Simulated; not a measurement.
# NaTe3I (built on the sites of a database entry of KIO3): from the cell to its phonons, part 2 of 2

Wanted: vibrations and spectra of NaTe3I (built on the sites of a database entry of KIO3); the cell is already relaxed. After the zone centre comes a 2×2×2 q mesh on a 6×6×6 k mesh.

DFT PBE+D4, scalar-relativistic, plane waves, PAW.

So far. Step 2 (Zone-centre response): Before it was imposed, the acoustic sum rule was missed by 5.5e-5 eV/Å². Small misses are needed for a sound result but don't prove that mesh and cutoff are converged. The lowest optical mode is imaginary, 31.7i cm⁻¹, so the energy falls along it.

The structure was built from a prototype and need not be the compound's stable phase.

### 3. The dispersion

Stability and thermal properties need the whole zone. Linear response on a 2×2×2 q mesh gives force constants as far as a supercell of that size would.

File input.yaml:

```yaml
crystal:
  lattice:
    - [4.2751730163, 2.4682741648, 3.164554825]
    - [-4.2751730163, 2.4682741648, 3.164554825]
    - [0.0, -4.9365427106, 3.1645592078]
  atoms:
    - { symbol: Na, position: [0.0303492098, 0.0303492098, 0.0303492098] }
    - { symbol: I, position: [0.7226307282, 0.7226307282, 0.7226307282] }
    - { symbol: Te, position: [0.4278235127, 0.0962730368, 0.4278235127] }
    - { symbol: Te, position: [0.4278235127, 0.4278235127, 0.0962730368] }
    - { symbol: Te, position: [0.0962730368, 0.4278235127, 0.4278235127] }
kpoints:
  mp_grid: { grid: [6, 6, 6] }
hamiltonian:
  xc: pbe
  dispersion: d4
scf:
  occupations: { method: gaussian, width: 0.01 }
output:
  eigenvalues: true
phonons:
  method: dfpt
  qmesh: [2, 2, 2]
  temperatures: { t_max: 1000, t_step: 50 }
  qpath:
    path:
      - [[0.0, 0.0, 0.0], [0.5, 0.0, 0.0], [0.5, -0.5, 0.5], [0.44062736, -0.55937264, 0.44062736]]
      - [[0.44062736, 0.44062736, 0.44062736], [0.0, 0.0, 0.0], [0.5, -0.5, 0.0]]
    npoints: 10
```

The run is started by

```
dft run input.yaml --threads 8 --pin off --max-ram 14336MiB --backend cpu --events-out ev --progress --plain --runs-dir out
```

Numbers of over 12 decimals in the logs are rounded to 6 here.

The program printed:

```text
Warning: phonons: the dynamical matrix that this run interpolates holds no multipole term above the dipole-dipole one, and a site of this crystal is no centre of inversion, so its interpolated transverse optical and acoustic branches and sound speeds can stay off near Gamma, and the density of states and the thermodynamics with them. What a run solves at a wave vector of phonons.qpoints, Gamma apart, where the deck admits one, is free of this, and under fd what a larger phonons.supercell samples
[...]
Crystal: 5 atoms, lattice volume = 200.360 Å³
Basis set: ecut = 420 eV, 3965 PW (Γ), exchange–correlation on 80×80×80 points (8 copies of the dense FFT grid, shifted against one another)
Bands: 45, of which v1, the nominal top of the filled ones, is band 37 counted from 1 (36 counted from 0)
Symmetry: 6 space group operations
k-points: 32 of 216 (time reversal used)
[...]
SCF iter   1: F=—  HF=-29941.519926 eV  |F-HF|=—  |Δ(HF+E_count)|=         —  Δρ=3.23e-3  dr2=2.73e-2  ethr=1.77e-3  ⟨swp⟩=9.2  Hψ=6598  notcnv=0  defer=1
[...]
SCF iter  11: F=-29941.513136 eV  HF=-29941.513136 eV  |F-HF|=7.28e-12  |Δ(HF+E_count)|=  2.18e-11  Δρ=3.76e-8  dr2=3.67e-12  ethr=1.00e-12  ⟨swp⟩=14.9  Hψ=8416  notcnv=0
SCF 1 converged in 11 iterations: F = -29941.513136 eV  dr2 = 3.67e-12
[...]
iter 1 solved again at ethr=8.06e-7 eV; its pass at ethr=3.10e-3 eV (dr2=5.96e-4 eV) is discarded
SCF iter   1: F=—  HF=-29941.513142 eV  |F-HF|=—  |Δ(HF+E_count)|=         —  Δρ=1.76e-6  dr2=1.39e-8  ethr=8.06e-7  ⟨swp⟩=4.8  Hψ=10977  notcnv=0
eigensolver tolerance schedule: the retry pair's looser diagonalisation over-reported the residual by 42763.95 of it (diagonalisation noise at an unbounded share of the residual, at the tolerance the schedule requests for it); recorded, not acted on — ethr = c·dr2/N_el stays at c = 1.0e-1
[...]
SCF iter   2: F=—  HF=-29941.513136 eV  |F-HF|=—  |Δ(HF+E_count)|=   6.06e-6  Δρ=1.23e-6  dr2=6.91e-9  ethr=1.88e-11  ⟨swp⟩=4.0  Hψ=3817  notcnv=0
[...]
SCF iter   9: F=-29941.513136 eV  HF=-29941.513136 eV  |F-HF|=3.64e-12  |Δ(HF+E_count)|=    0.00e0  Δρ=1.50e-8  dr2=7.29e-13  ethr=1.00e-12  ⟨swp⟩=3.0  Hψ=3039  notcnv=0
SCF 2 converged in 9 iterations: F = -29941.513136 eV  dr2 = 7.29e-13
k-points: 68 of 216 (irreducible under 2 space group operations, time reversal used)
[...]
SCF iter   7: F=-29941.513136 eV  HF=-29941.513136 eV  |F-HF|=8.37e-11  |Δ(HF+E_count)|=  2.18e-11  Δρ=1.58e-7  dr2=9.08e-11  ethr=1.00e-12  ⟨swp⟩=14.1  Hψ=14122  notcnv=0
SCF 3 converged in 7 iterations: F = -29941.513136 eV  dr2 = 9.08e-11
NSCF: frozen V_eff on 25 k-points
[...]
── the response to a field inside a basis, on 6×6×6 k-points: an SCF that follows is theirs, and a resumed run solves both again ──
Bands: 38, of which v1, the nominal top of the filled ones, is band 37 counted from 1 (36 counted from 0)
k-points: 28 of 216 (time reversal used)
[...]
Eigensolver: Dense (28 Hₖ)
SCF iter   1: F=—  HF=-29941.454548 eV  |F-HF|=—  |Δ(HF+E_count)|=         —  Δρ=1.29e-4  dr2=1.32e-5  ethr=1.00e-1
[...]
SCF iter   4: F=-29941.454573 eV  HF=-29941.454573 eV  |F-HF|=3.21e-8  |Δ(HF+E_count)|=   1.36e-7  Δρ=3.97e-6  dr2=4.39e-8  ethr=4.36e-10
SCF 1 converged in 4 iterations: F = -29941.454573 eV  dr2 = 4.39e-8
[...]
SCF converged after 11 iterations
Free energy (F): -29941.513136 eV
[...]
Internal energy: -29941.513136 eV  (E = F + TS)
E sigma→0 (E₀):  -29941.513136 eV
Fermi energy:    5.313203 eV
[...]
--- Band table (eV; the first three rows and the last of 32) ---
  k-point 0: bands = [... 33 lower, 3.1396, 3.4339, 4.2520, 4.2520, 5.3993, 7.1730, 7.1730, 8.1029, ... 4 higher]
  k-point 1: bands = [... 33 lower, 3.1839, 3.4262, 4.1714, 4.3628, 5.4930, 6.9372, 7.1315, 8.5189, ... 4 higher]
  k-point 2: bands = [... 33 lower, 3.2031, 3.6422, 4.0509, 4.6328, 5.5519, 6.6757, 7.1302, 8.9838, ... 4 higher]
  k-point 31: bands = [... 33 lower, 3.7121, 3.7121, 5.2267, 5.2267, 6.4856, 6.6582, 6.6582, 8.7227, ... 4 higher]
--- Phonons (Γ-DFPT): 6 representative perturbations + reference (Σ response iterations 23) ---
  ASR residual: 5.808e-5 → 0.000e0 eV/Å²; symmetrization residual: 8.486e-6 eV/Å²
[...]
ASR residual per site (eV/Å²): 4.66e-6 4.20e-6 5.19e-5 5.81e-5 5.19e-5
[...]
Unit cell's response to a homogeneous field: 3 representative field directions (Σ response iterations 18)
  ε∞ (high-frequency dielectric tensor):
        9.602091     0.000000     0.000000
        0.000000     9.602091    -0.000002
        0.000000    -0.000002     5.592346
  ε⁰ (static dielectric tensor): not given — the deck does not say what the cell's rigid motions are, and on a molecule in a box or a wire the rigid rotations would enter the sum over the modes at Γ. For a crystal or a slab, whose only rigid motions are the translations, set phonons.rigid_motions: translations.
  Born effective charges Z* (e; rows j = field, columns β = displacement):
    site 0:
         0.98928    0.00000   -0.00000
         0.00000    0.98928    0.00000
         0.00000    0.00000    1.51725
    site 1:
        -2.86226    0.00000   -0.00000
         0.00000   -2.86226    0.00000
         0.00000    0.00000   -1.00352
    site 2:
         1.56872   -1.63574    0.68489
        -1.63574   -0.32007   -0.39542
        -0.27134    0.15666   -0.17124
    site 3:
        -1.26447    0.00000   -0.00000
        -0.00000    2.51312    0.79084
        -0.00000   -0.31332   -0.17124
    site 4:
         1.56872    1.63574   -0.68489
         1.63574   -0.32007   -0.39542
         0.27134    0.15666   -0.17124
  Z* charge neutrality: 2.866e-3 e pre-enforcement
  solved inside a basis spanned on the 6×6×6 k-mesh, on 6×6×6 k-points, its susceptibility summed on 10×10×10: ε∞ is read to err by 3.8e-2, Z* by 2.0e-2 e; Z* is corrected for what the basis lacks
  optical modes at Γ without the LO–TO term, one row a degenerate level:
      ω (cm⁻¹)  modes    IR ((D/Å)²/amu)
        -31.66      1             0.0000
        -27.12      2             4.0679
         61.90      2             1.5937
         70.23      2             0.9218
         74.26      1             0.0115
        131.99      2             2.9918
        188.74      1             0.0650
        230.31      1             2.4859
  optical modes at Γ + LO–TO along q̂ = [1.0000, 0.0000, 0.0000]:
      ω (cm⁻¹)  modes    IR ((D/Å)²/amu)
        -31.66      1             0.0000
        -27.12      1             2.0340
         27.54      1             0.7917
         61.90      1             0.7968
         66.18      1             0.1916
         70.23      1             0.4609
         74.26      1             0.0115
         78.21      1             1.5188
        131.99      1             1.4959
        139.65      1             2.2855
        188.74      1             0.0650
        230.31      1             2.4859
  optical modes at Γ + LO–TO along q̂ = [0.0000, 1.0000, 0.0000]:
      ω (cm⁻¹)  modes    IR ((D/Å)²/amu)
        -31.66      1             0.0000
        -27.12      1             2.0340
[...]
131.99      1             1.4959
        139.65      1             2.2855
        188.74      1             0.0650
        230.31      1             2.4859
  optical modes at Γ + LO–TO along q̂ = [0.0000, 0.0000, 1.0000]:
      ω (cm⁻¹)  modes    IR ((D/Å)²/amu)
        -31.66      1             0.0000
        -27.12      2             4.0679
         61.90      2             1.5937
         70.23      2             0.9218
         74.39      1             0.0094
        131.99      2             2.9918
        189.00      1             0.0401
        240.42      1             2.5129
--- Phonons (arbitrary-q DFPT): 4 irreducible q on the 2×2×2 mesh ---
  q = [0.0000, 0.0000, 0.0000] (star 1, of the zone-centre solve; hermiticity 2.02e-6, symmetrization 1.31e-7): -31.66 -27.12 -27.12 -0.00 0.00 0.00 61.90 61.90 70.23 70.23 74.26 131.99 131.99 188.74 230.31
  q = [0.0000, 0.0000, -0.5000] (star 3, 12 solved perturbations in 948 linear systems a pass and spin channel, the states on 112 of 216 k-point pairs; hermiticity 1.44e-5, symmetrization 9.69e-7): -35.04 -28.51 -17.83 16.70 33.11 38.97 58.28 61.59 64.68 73.71 74.22 131.18 140.75 190.42 232.84
  q = [0.0000, -0.5000, -0.5000] (star 3, 9 solved perturbations on 112 of 216 k-point pairs; hermiticity 1.37e-5, symmetrization 8.35e-7): -36.96 -21.56 -12.80 7.23 16.05 35.60 59.08 61.00 68.27 70.57 74.81 134.41 138.41 190.57 230.70
[...]
sum rule: each row above includes the acoustic sum rule's correction from the zone centre's row sums; it moved no ω² by more than (0.35 cm⁻¹)²
  mesh force constants: q→R imaginary residual 0.00e0; ASR residual 5.808e-5 → 0.000e0 eV/Å²; symmetrization residual 7.105e-15 eV/Å²
  interpolated dispersion: 53 rows × 15 modes
  density of states and harmonic sums: on the 12×12×12 q-mesh, interpolated from the force constants of a 2×2×2 supercell (with the dipole–dipole term)
  largest difference from the sums on the solved wave vectors: F 7.97e-2 eV, S 1.06e-4 and C_V 2.61e-5 eV/K
  zero-point energy: 0.068201 eV/cell   skipped modes (ω ≤ 0): 585, of them read as no rigid motion or as one in doubt: 582 (3.071e0 modes/cell left out, lowest -38.05 cm⁻¹)   left out of the sums: 2.05e-1 of the cell's modes: C_V's classical limit lies that fraction below 3 k_B per atom; for a crystal, a wire or a layer, F and S can be off by more, and a phonons.interpolated_qmesh denser along its periods is the remedy for the sampling
```

Wall time 7.3 min (8 threads of Arm Neoverse V2, shared host); peak memory 3 GiB.

Numbers from this step:

```yaml
sum_rule_residual_before_enforcement: 5.81e-5 eV/Å²
lowest_frequency_on_the_path: -37.61 cm⁻¹
highest_frequency_on_the_path_or_at_a_solved_wavevector: 240.4 cm⁻¹
lowest_mode_on_the_q_mesh_acoustic_modes_at_gamma_apart: -36.96 cm⁻¹
```

Frequencies (cm⁻¹) solved at each irreducible wavevector; negative means imaginary. Frequencies by wavevector, by row:

```tsv
q in reciprocal lattice units	star	mode 1	mode 2	mode 3	mode 4	mode 13	mode 14	mode 15
0 0 0	1	-31.7	-27.1	-27.1	0	132	188.7	230.3
0 0 -0.5	3	-35	-28.5	-17.8	16.7	140.8	190.4	232.8
0 -0.5 -0.5	3	-37	-21.6	-12.8	7.2	138.4	190.6	230.7
-0.5 -0.5 -0.5	1	-36	-15.2	-15.2	17.8	131.2	189.8	233.8
```

Interpolated from a 2×2×2 q mesh, with the LO-TO term (at Γ the limit along the path; where Γ stands inside the path, tables give the limit on arrival). Phonon branches along the path, in cm⁻¹:

```tsv
point	branch 1	branch 2	branch 3	branch 4	branch 12	branch 13	branch 14	branch 15
Γ	-32	-27	0	0	132	137	189	233
halfway	-34	-27	-12	13	132	139	190	233
L	-35	-28	-18	17	131	141	190	233
halfway	-37	-24	-19	23	133	136	188	233
T	-36	-15	-15	18	131	131	190	234
halfway	-36	-16	-16	18	131	131	190	234
P0	-36	-19	-19	18	132	132	191	233
jump to P2	-36	-19	-19	18	132	132	191	233
halfway	-32	-31	-31	7	136	136	195	236
Γ	-32	-27	-27	0	132	132	189	240
halfway	-35	-29	-16	7	133	138	189	230
F	-37	-22	-13	7	134	138	191	231
```

Tetrahedra on a 12×12×12 mesh, mean over bins of 5 cm-1. Interpolated from a 2×2×2 q mesh. Phonon density of states against wavenumber; read off at these points:

```tsv
wavenumber (cm⁻¹)	phonon density of states (1/cm⁻¹/cell)
-38	0.131
-28	0.144
-22	0.0438
-12	0.0624
-8	0.0291
2	0.0192
8	0.0445
18	0.0800
22	0.102
32	0.0763
38	0.0937
48	4.6e-4
52	0.00697
62	0.215
68	0.176
72	0.387
78	0.00969
82	0
92	0
98	0
108	0
112	0
122	0
128	0
132	0.204
138	0.191
142	0.00489
152	0
158	0
168	0
172	0
182	0
188	0.111
198	0.003
202	0
212	0
218	0
228	0
232	0.191
242	0
```

The partial phonon density of states has structure finer than the step of the table below, so its rows give means over 10 cm⁻¹, whole bins alone (the curve runs from -47.9 to 257 cm⁻¹). Peaks (cm⁻¹: height): I 21.0: 0.0170, 59.3: 0.129, 72.8: 0.0931; Na -28.8: 0.0399, 22.9: 0.0191, 72.8: 0.0976, 231.8: 0.138; Te -34.5: 0.143, -17.3: 0.0587, 38.3: 0.0680, 59.3: 0.0750, 72.8: 0.136, 134.1: 0.228, 189.6: 0.134.

Phonopy on the run's constants, 9x9x9 mesh, Gaussian sigma 2.2 cm-1. Interpolated from a 2×2×2 q mesh. The partial phonon density of states by wavenumber; means over each step; values in 1/cm⁻¹/cell:

```tsv
wavenumber (cm⁻¹)	I	Na	Te
-40	0.00166	0.00242	0.0533
-30	0.0105	0.0266	0.0892
-20	0.00807	0.0191	0.0413
-10	0.00776	0.0104	0.0326
0	0.00246	0.00177	0.00815
10	0.0101	0.00774	0.0330
20	0.0145	0.0170	0.0559
30	0.0118	0.00658	0.0533
40	0.0121	0.00373	0.0535
50	0.0120	0.00123	0.00975
60	0.108	0.0281	0.0587
70	0.0825	0.0686	0.0959
80	0.0130	0.0122	0.0173
90	0	0	0
100	0	0	0
110	0	0	0
120	5.0e-7	2.5e-7	6.8e-5
130	8.8e-4	4.5e-4	0.0916
140	6.2e-4	6.8e-4	0.106
150	6.0e-7	2.7e-6	3.8e-4
160	0	0	0
170	0	0	0
180	2.7e-5	2.9e-4	0.00354
190	5.7e-4	0.00585	0.0829
200	3.8e-5	3.1e-4	0.00614
210	0	0	0
220	1.4e-5	3.1e-4	2.9e-5
230	0.00351	0.0729	0.00715
240	7.1e-4	0.0144	0.00139
250	0	3.7e-6	0
```

Symmetry leaves 4 wavevectors to solve. The lowest mode among them, the acoustic zeros apart, lies at q = (0, -0.5, -0.5) and is imaginary, 37.0i cm⁻¹, so the energy falls along it.

### 4. Isotope substitution

An isotope changes the mass and not the force constants, so no new electronic calculation is needed; the shifts show which modes move this element.

The same force constants with the mass of Te changed from 127.600 to 129.906 u (phonopy, no LO-TO term). Both lists are sorted by frequency; levels can cross, so a row need not hold one and the same mode. Modes under 3 cm⁻¹ are left out. Isotope shifts, by row, the first 40 of 57 rows:

```tsv
q	rank	natural mass (cm⁻¹)	changed mass (cm⁻¹)
0 0 0	1	-31.66	-31.38
0 0 0	2	-27.12	-27
0 0 0	3	-27.12	-27
0 0 0	7	61.9	61.74
0 0 0	8	61.9	61.74
0 0 0	9	70.23	69.9
0 0 0	10	70.23	69.9
0 0 0	11	74.26	74.08
0 0 0	12	132	130.8
0 0 0	13	132	130.8
0 0 0	14	188.7	187.2
0 0 0	15	230.3	230.1
0 0 -0.5	1	-35.04	-34.74
0 0 -0.5	2	-28.51	-28.37
0 0 -0.5	3	-17.83	-17.72
0 0 -0.5	4	16.7	16.63
0 0 -0.5	5	33.11	32.84
0 0 -0.5	6	38.97	38.66
0 0 -0.5	7	58.28	58.08
0 0 -0.5	8	61.59	61.49
0 0 -0.5	9	64.68	64.6
0 0 -0.5	10	73.71	73.45
0 0 -0.5	11	74.22	73.93
0 0 -0.5	12	131.2	130
0 0 -0.5	13	140.8	139.5
0 0 -0.5	14	190.4	188.8
0 0 -0.5	15	232.8	232.7
0 -0.5 -0.5	1	-36.96	-36.66
0 -0.5 -0.5	2	-21.56	-21.46
0 -0.5 -0.5	3	-12.8	-12.73
0 -0.5 -0.5	4	7.23	7.19
0 -0.5 -0.5	5	16.05	15.96
0 -0.5 -0.5	6	35.6	35.31
0 -0.5 -0.5	7	59.08	58.84
0 -0.5 -0.5	8	61	60.92
0 -0.5 -0.5	9	68.27	67.98
0 -0.5 -0.5	10	70.57	70.29
0 -0.5 -0.5	11	74.81	74.56
0 -0.5 -0.5	12	134.4	133.2
0 -0.5 -0.5	13	138.4	137.2
```

A mode of this element alone would shift by -0.89 %. The highest zone-centre frequency without the field goes from 230.3 to 230.1 cm⁻¹ (-0.1 %).

### 5. Results

| Property | Result |
| --- | --- |
| space group (within 0.01 Å) | R3m |
| volume per atom | 40.1 Å³ |
| gap on the k-mesh | 0.173 eV |
| highest optical mode at the zone centre (no LO-TO term) | 230 cm⁻¹ |
| lowest optical zone-centre mode | -31.7 cm⁻¹ |
| lowest mode on the q mesh (acoustic modes at Γ apart) | -37.0 cm⁻¹ |
| highest frequency on the path or at a solved wavevector | 240 cm⁻¹ |
| imaginary modes on the 2×2×2 q mesh | yes |

Modes are clearly imaginary (beyond 10i cm⁻¹) at 4 of the 4 irreducible wavevectors, most at q = (0, -0.5, -0.5) (37.0i cm⁻¹), so this structure is not a minimum of the energy. Without the field, the optical modes at Γ span -32 to 230 cm⁻¹ (negative means imaginary). The highest mode in this list at Γ, 230.3 cm⁻¹, is mostly motion of Na (86 % of the kinetic energy). The program warns that the interpolation holds no quadrupole term, so branches close to Γ can be off in this crystal. Spin-orbit coupling is left out, which can matter for the heavy elements here. In the phonons the program treats the change of the C6 weights of the dispersion term with coordination only in part. The starting cell was built on a prototype and not taken from a measurement, so the phase need not exist. These are harmonic frequencies at zero temperature: anharmonic shifts, linewidths and thermal expansion are left out.

[Logs are printed without paths, hosts, clocks, repeated set-up lines and the standing remarks that a program may print on its own settings, such as how far it seeks lower states.]

[Hosts, paths, dates, database ids (printed as entryN), source tags and the programs' standing remarks are cut or masked in the printed files.]
